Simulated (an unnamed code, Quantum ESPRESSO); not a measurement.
# 1T-PtSSe, 1 layer: biaxial strain by an ASE script, part 2 of 2

Aim: band edges, gap and stiffness of 1T-PtSSe, 1 layer under biaxial strain.

Quantum ESPRESSO 7.5; plane-wave DFT, PBE, GBRV ultrasoft pseudopotentials; geometry by the unnamed code with PAW datasets.

So far: The starting structure; Geometry from the unnamed code.

## Step 3: Running the series

Under ESM bc1 levels count from the vacuum, or from the mean of the two vacuum levels where the sheet has a dipole, so band edges at unlike strains can be compared.

Level of this step: plane-wave DFT, PBE, GBRV ultrasoft pseudopotentials (Quantum ESPRESSO 7.5).

The input, run.py:

```python
import json
import numpy as np
from ase import Atoms
from ase.calculators.espresso import Espresso, EspressoProfile

profile = EspressoProfile(command='mpirun -n 2 pw.x -nk 2', pseudo_dir='../pseudo')
pseudopotentials = {'Pt': 'pt_pbe_v1.4.uspp.F.UPF', 'S': 's_pbe_v1.4.uspp.F.UPF', 'Se': 'se_pbe_v1.uspp.F.UPF'}
system = {'ecutwfc': 40, 'ecutrho': 200, 'occupations': 'smearing', 'smearing': 'fd', 'degauss': 0.002}


def calculator(name, kpts, **extra):
    data = dict(control=dict(tprnfor=True, verbosity='high', disk_io='none'),
                system=system | extra,
                electrons=dict(conv_thr=1e-09, mixing_beta=0.4, mixing_mode='plain',
                               electron_maxstep=100))
    return Espresso(profile=profile, directory=name, pseudopotentials=pseudopotentials, kpts=kpts, input_data=data)


def centre(atoms):
    z = atoms.positions[:, 2]
    atoms.positions[:, 2] -= (z.max() + z.min()) / 2  # ESM wants the slab about z = 0
    return atoms

sheet = Atoms(
    ['Se', 'Pt', 'S'],
    scaled_positions=[
        [0.6666666667, 0.3333333333, 0.4277818848],
        [0.0000000000, 0.0000000000, 0.5057892870],
        [0.3333333333, 0.6666666667, 0.5761690841]],
    cell=[
        [3.660467978544, 0.000000000000, 0.000000000000],
        [-1.830233989272, 3.170058259159, 0.000000000000],
        [0.000000000000, 0.000000000000, 17.122407646900]],
    pbc=True)

rows = []
for strain in [-0.03, -0.015, 0.0, 0.015, 0.03]:
    atoms = sheet.copy()
    atoms.set_cell(sheet.cell.array * [[1 + strain], [1 + strain], [1]], scale_atoms=True)
    atoms = centre(atoms)
    atoms.calc = calculator(f's{strain:+.3f}', (12, 12, 1), assume_isolated='esm', esm_bc='bc1', nbnd=18)
    energy = atoms.get_potential_energy()
    levels = np.array([atoms.calc.get_eigenvalues(kpt=i) for i in range(len(atoms.calc.get_ibz_k_points()))])
    top, bottom = levels[:, 13].max(), levels[:, 14].min()
    direct = (levels[:, 14] - levels[:, 13]).min()
    rows.append([strain, energy, top, bottom, direct])
    print(f'strain {strain:+.3f}: E = {energy:.5f} eV, valence top {top:.3f}, conduction bottom {bottom:.3f}, '
          f'gap {bottom - top:.3f}, least direct gap {direct:.3f} eV')

x, energy, top, bottom, direct = np.array(rows).T
area = np.linalg.norm(np.cross(*sheet.cell[:2]))
stiffness = np.polyfit(x, energy, 2)[0] / area * 16.0218  # C11 + C12, heights clamped
print(f'valence and conduction edges move by {np.polyfit(x, top, 1)[0]:.2f} and {np.polyfit(x, bottom, 1)[0]:.2f} eV per unit biaxial strain')
print(f'C11 + C12 with clamped heights: {stiffness:.1f} N/m')
json.dump(dict(rows=rows, stiffness=stiffness), open('result.json', 'w'))
```

Launch:

```bash
OMP_NUM_THREADS=1 python run.py
```

Log:

```text
strain -0.030: E = -3788.73068 eV, valence top -5.942, conduction bottom -4.295, gap 1.646, least direct gap 1.832 eV
strain -0.015: E = -3788.81923 eV, valence top -5.970, conduction bottom -4.387, gap 1.583, least direct gap 1.749 eV
strain +0.000: E = -3788.84613 eV, valence top -5.997, conduction bottom -4.478, gap 1.518, least direct gap 1.664 eV
strain +0.015: E = -3788.81863 eV, valence top -6.008, conduction bottom -4.568, gap 1.440, least direct gap 1.575 eV
strain +0.030: E = -3788.74351 eV, valence top -6.016, conduction bottom -4.657, gap 1.359, least direct gap 1.478 eV
valence and conduction edges move by -1.24 and -6.03 eV per unit biaxial strain
C11 + C12 with clamped heights: 167.3 N/m
```

The input that ASE wrote for the first run, and its log:

```
&CONTROL
   verbosity        = 'high'
   tprnfor          = .true.
   disk_io          = 'none'
   pseudo_dir       = '../pseudo'
/
&SYSTEM
   nbnd             = 18
   ecutwfc          = 40
   ecutrho          = 200
   occupations      = 'smearing'
   degauss          = 0.002
   smearing         = 'fd'
   assume_isolated  = 'esm'
   esm_bc           = 'bc1'
   ntyp             = 3
   nat              = 3
   ibrav            = 0
/
&ELECTRONS
   electron_maxstep = 100
   conv_thr         = 1e-09
   mixing_mode      = 'plain'
   mixing_beta      = 0.4
/
&IONS
/
&CELL
/
&FCP
/
&RISM
/
ATOMIC_SPECIES
Se 78.971 se_pbe_v1.uspp.F.UPF
Pt 195.084 pt_pbe_v1.4.uspp.F.UPF
S 32.06 s_pbe_v1.4.uspp.F.UPF

K_POINTS automatic
12 12 1  0 0 0

CELL_PARAMETERS angstrom
3.55065393918768 0.00000000000000 0.00000000000000
-1.77532696959384 3.07495651138423 0.00000000000000
0.00000000000000 0.00000000000000 17.12240764690000

ATOMIC_POSITIONS angstrom
Se 1.7753269698 1.0249855037 -1.2703730580  
Pt 0.0000000000 0.0000000000 0.0653014819  
S -0.0000000002 2.0499710077 1.2703730580
```

```text
Program PWSCF v.7.5 starts
[citation notice left out]

     Parallel version (MPI & OpenMP), running on       2 processor cores
     Number of MPI processes:                 2
     Threads/MPI process:                     1

     MPI processes distributed on     1 nodes
[... 1 line left out ...]

Warning: card &CELL ignored
Warning: card &FCP ignored
Warning: card &RISM ignored

     Current dimensions of program PWSCF are:
     Max number of different atomic species (ntypx) = 10
     Max number of k-points (npk) =  40000
     Max angular momentum in pseudopotentials (lmaxx) =  4
     Message from routine setup:
     using ibrav=0 with symmetry is DISCOURAGED, use correct ibrav instead

     K-points division:     npool     =       2
     Subspace diagonalization in iterative solution of the eigenvalue problem:
     a serial algorithm will be used

     G-vector sticks info
     --------------------
     sticks:   dense  smooth     PW     G-vecs:    dense   smooth      PW
     Sum         625     499    151                59989    43169    7217

     Using Slab Decomposition

     bravais-lattice index     =            0
     lattice parameter (alat)  =       6.7098  a.u.
     unit-cell volume          =    1261.5625 (a.u.)^3
     number of atoms/cell      =            3
     number of atomic types    =            3
     number of electrons       =        28.00
     number of Kohn-Sham states=           18
     kinetic-energy cutoff     =      40.0000  Ry
     charge density cutoff     =     200.0000  Ry
     scf convergence threshold =      1.0E-09
     mixing beta               =       0.4000
     number of iterations used =            8  plain     mixing
     Exchange-correlation=  SLA  PW   PBX  PBC
                           (   1   4   3   4   0   0   0)

     Effective Screening Medium Method
     =================================
     Boundary Conditions: Vacuum-Slab-Vacuum
     total charge in unit cell        =   0.0000
     grid points for fit at edges     =        4

[... 10 lines left out ...]
     PseudoPot. # 1 for Se read from file:
     ../pseudo/se_pbe_v1.uspp.F.UPF
     Pseudo is Ultrasoft + core correction, Zval =  6.0
     Generated by new atomic code, or converted to UPF format
     Using radial grid of  877 points,  6 beta functions with:
                l(1) =   0
                l(2) =   0
                l(3) =   1
                l(4) =   1
                l(5) =   2
                l(6) =   2
     Q(r) pseudized with  8 coefficients,  rinner =    1.300   1.300   1.300
                                                       1.300   1.300

     PseudoPot. # 2 for Pt read from file:
     ../pseudo/pt_pbe_v1.4.uspp.F.UPF
     Pseudo is Ultrasoft + core correction, Zval = 16.0
     Generated by new atomic code, or converted to UPF format
     Using radial grid of  985 points,  6 beta functions with:
                l(1) =   0
[... 523 lines left out ...]

          k = 0.0000 0.0000 0.0000 (  5381 PWs)   bands (ev):

   -58.9154 -58.9154 -58.8672 -20.4354 -18.1958 -11.6294 -11.6294 -11.5043
    -9.0797  -9.0797  -7.2321  -6.6276  -6.0243  -6.0243  -2.6160  -2.6160
    -1.1969  -0.3763

     occupation numbers
     1.0000   1.0000   1.0000   1.0000   1.0000   1.0000   1.0000   1.0000
     1.0000   1.0000   1.0000   1.0000   1.0000   1.0000   0.0000   0.0000
     0.0000   0.0000

[... 144 lines left out ...]

     the Fermi energy is    -5.3346 ev

!    total energy              =    -278.46659350 Ry
     estimated scf accuracy    <          3.3E-10 Ry
     smearing contrib. (-TS)   =      -0.00000000 Ry
     internal energy E=F+TS    =    -278.46659350 Ry

     The total energy is F=E-TS. E is the sum of the following terms:
     one-electron contribution =     479.14401616 Ry
     hartree contribution      =    -240.85488480 Ry
     xc contribution           =     -95.11115589 Ry
     ewald contribution        =    -421.64456898 Ry

     convergence has been achieved in  22 iterations

     negative rho (up, down):  1.729E-01 0.000E+00

     Forces acting on atoms (cartesian axes, Ry/au):

     atom    1 type  1   force =     0.00000000   -0.00000000   -0.03515993
     atom    2 type  2   force =     0.00000000    0.00000000    0.00587388
     atom    3 type  3   force =     0.00000000    0.00000000    0.02931076
     The non-local contrib.  to forces
     atom    1 type  1   force =     0.00000000    0.00000000    0.37410943
     atom    2 type  2   force =     0.00000000    0.00000000   -0.01259727
     atom    3 type  3   force =     0.00000000    0.00000000   -0.39996985
     The ionic contribution  to forces
     atom    1 type  1   force =    -0.00000000    0.00000000  -37.46608755
     atom    2 type  2   force =    -0.00000000    0.00000000    1.23925306
     atom    3 type  3   force =     0.00000000   -0.00000000   36.22683449
     The local contribution  to forces
     atom    1 type  1   force =    -0.00000000    0.00000000   37.09926485
     atom    2 type  2   force =    -0.00000000   -0.00000000   -1.21688956
     atom    3 type  3   force =     0.00000000   -0.00000000  -35.81933595
     The core correction contribution to forces
     atom    1 type  1   force =     0.00000000   -0.00000000   -0.04248768
     atom    2 type  2   force =    -0.00000000    0.00000000   -0.00396800
     atom    3 type  3   force =    -0.00000000    0.00000000    0.02176679
     The Hubbard contrib.    to forces
     atom    1 type  1   force =     0.00000000    0.00000000    0.00000000
     atom    2 type  2   force =     0.00000000    0.00000000    0.00000000
     atom    3 type  3   force =     0.00000000    0.00000000    0.00000000
     The SCF correction term to forces
     atom    1 type  1   force =    -0.00000000   -0.00000000    0.00004102
     atom    2 type  2   force =     0.00000000    0.00000000    0.00007566
     atom    3 type  3   force =     0.00000000    0.00000000    0.00001528

     Total force =     0.046150     Total SCF correction =     0.000087
     Message from routine punch:
     Nothing written, as per user request (disk_io='none')

[... 1 line left out ...]

[... 1 line left out ...]

[... 1 line left out ...]

[... 3 lines left out ...]

[... 1 line left out ...]

[... 2 lines left out ...]

[... 1 line left out ...]

[... 1 line left out ...]

=------------------------------------------------------------------------------=
   JOB DONE.
=------------------------------------------------------------------------------=
```

Numbers from this step:

| Item | Value |
| --- | --- |
| biaxial stiffness | 167.3 N/m |

The band edge from the vacuum level by biaxial strain:

| biaxial strain (%) | valence top (eV) | conduction bottom (eV) |
| --- | --- | --- |
| -3.00 | -5.94 | -4.30 |
| -1.50 | -5.97 | -4.39 |
| 0.00 | -6.00 | -4.48 |
| 1.50 | -6.01 | -4.57 |
| 3.00 | -6.02 | -4.66 |

The gap by biaxial strain:

| biaxial strain (%) | on the mesh (eV) | least direct (eV) |
| --- | --- | --- |
| -3.00 | 1.65 | 1.83 |
| -1.50 | 1.58 | 1.75 |
| 0.00 | 1.52 | 1.66 |
| 1.50 | 1.44 | 1.57 |
| 3.00 | 1.36 | 1.48 |

Energy over the lowest against biaxial strain:

| biaxial strain (%) | energy over the lowest (meV) |
| --- | --- |
| -3.00 | 115 |
| -1.50 | 26.9 |
| 0.00 | 0 |
| 1.50 | 27.5 |
| 3.00 | 103 |

## Step 4: The script: vdW-DF-cx, GBRV ultrasoft

Level of this step: plane-wave DFT, vdW-DF-cx, GBRV ultrasoft pseudopotentials made under PBE (Quantum ESPRESSO 7.5). input_dft overrides the functional of the files.

run.py is the input of step 3 with these lines changed:

```diff
@@ -7,3 +7,3 @@
 pseudopotentials = {'Pt': 'pt_pbe_v1.4.uspp.F.UPF', 'S': 's_pbe_v1.4.uspp.F.UPF', 'Se': 'se_pbe_v1.uspp.F.UPF'}
-system = {'ecutwfc': 40, 'ecutrho': 200, 'occupations': 'smearing', 'smearing': 'fd', 'degauss': 0.002}
+system = {'ecutwfc': 40, 'ecutrho': 200, 'input_dft': 'vdw-df-cx', 'occupations': 'smearing', 'smearing': 'fd', 'degauss': 0.002}
```

Launch:

```bash
OMP_NUM_THREADS=1 python run.py
```

Log:

```text
strain -0.030: E = -3780.81543 eV, valence top -6.067, conduction bottom -4.443, gap 1.624, least direct gap 1.812 eV
strain -0.015: E = -3780.86145 eV, valence top -6.094, conduction bottom -4.532, gap 1.561, least direct gap 1.730 eV
strain +0.000: E = -3780.84739 eV, valence top -6.115, conduction bottom -4.621, gap 1.494, least direct gap 1.645 eV
strain +0.015: E = -3780.78038 eV, valence top -6.126, conduction bottom -4.709, gap 1.417, least direct gap 1.552 eV
strain +0.030: E = -3780.66688 eV, valence top -6.132, conduction bottom -4.795, gap 1.337, least direct gap 1.455 eV
valence and conduction edges move by -1.09 and -5.87 eV per unit biaxial strain
C11 + C12 with clamped heights: 163.0 N/m
```

Read from the output:

* biaxial stiffness: 163.0 N/m

Band edge from the vacuum level against biaxial strain:

| biaxial strain (%) | valence top (eV) | conduction bottom (eV) |
| --- | --- | --- |
| -3.00 | -6.07 | -4.44 |
| -1.50 | -6.09 | -4.53 |
| 0.00 | -6.12 | -4.62 |
| 1.50 | -6.13 | -4.71 |
| 3.00 | -6.13 | -4.80 |

Gap against biaxial strain:

| biaxial strain (%) | on the mesh (eV) | least direct (eV) |
| --- | --- | --- |
| -3.00 | 1.62 | 1.81 |
| -1.50 | 1.56 | 1.73 |
| 0.00 | 1.49 | 1.64 |
| 1.50 | 1.42 | 1.55 |
| 3.00 | 1.34 | 1.46 |

The energy over the lowest by biaxial strain:

| biaxial strain (%) | energy over the lowest (meV) |
| --- | --- |
| -3.00 | 46.0 |
| -1.50 | 0 |
| 0.00 | 14.1 |
| 1.50 | 81.1 |
| 3.00 | 195 |

## Step 5: By hand

Under equal strain ε in the plane, E = A (C11 + C12) ε². From the points at ±1.5 %: d²E/dε² = (26.90 + 27.50 − 2 × 0.00) meV / 0.015² = 242 eV, and 242/(2 × 11.604 Å²) × 16.02 = 167 N/m.

## Step 6: Summary of results

```yaml
c11_c12_heights_clamped_pbe_gbrv_ultrasoft: 167 N/m
gap_on_the_mesh_at_zero_strain_pbe_gbrv_ultrasoft: 1.52 eV
valence_top_below_the_mean_of_the_two_vacuum_levels_at_zero_strain_pbe_gbrv_ultrasoft: 6.00 eV
shift_of_the_valence_top_per_unit_biaxial_strain_pbe_gbrv_ultrasoft: -1.2 eV
shift_of_the_conduction_bottom_per_unit_biaxial_strain_pbe_gbrv_ultrasoft: -6.0 eV
c11_c12_heights_clamped_vdw_df_cx_gbrv_ultrasoft_made_under_pbe: 163 N/m
gap_on_the_mesh_at_zero_strain_vdw_df_cx_gbrv_ultrasoft_made_under_pbe: 1.49 eV
valence_top_below_the_mean_of_the_two_vacuum_levels_at_zero_strain_vdw_df_cx_gbrv_ultrasoft_made_under_pbe: 6.12 eV
shift_of_the_valence_top_per_unit_biaxial_strain_vdw_df_cx_gbrv_ultrasoft_made_under_pbe: -1.1 eV
shift_of_the_conduction_bottom_per_unit_biaxial_strain_vdw_df_cx_gbrv_ultrasoft_made_under_pbe: -5.9 eV
```

The sheet's biaxial stiffness comes to 167 N/m and its gap at zero strain to 1.52 eV (PBE, GBRV ultrasoft). From −3 % to +3 % the gap on the mesh goes from 1.65 to 1.36 eV; it is indirect at every strain. Heights are clamped under strain, which makes a sheet with several atomic planes too stiff. Zero strain is the PBE cell; under vdW-DF-cx the energy is lowest near -1.1 %, so its stiffness is taken away from its own minimum. Semilocal gaps are too small. The sheet carries a dipole, so the two faces have unlike vacuum levels and the zero lies between them. Spin-orbit coupling is left out; depending on the atoms that carry the levels of interest, it can split and shift them by tenths of an eV to an eV or more.

[Logs are printed without paths, hosts, clocks, repeated set-up lines and the standing remarks that a program may print on its own settings, such as how far it seeks lower states.]

[Hosts, paths, dates, database ids (printed as entryN), source tags and the programs' standing remarks are cut or masked in the printed files.]

[Maps of the electrostatic potential energy from the unnamed code leave out the sawtooth potential of an applied field or a dipole correction, so their vacuum need not be flat; planar profiles and work functions include it.]
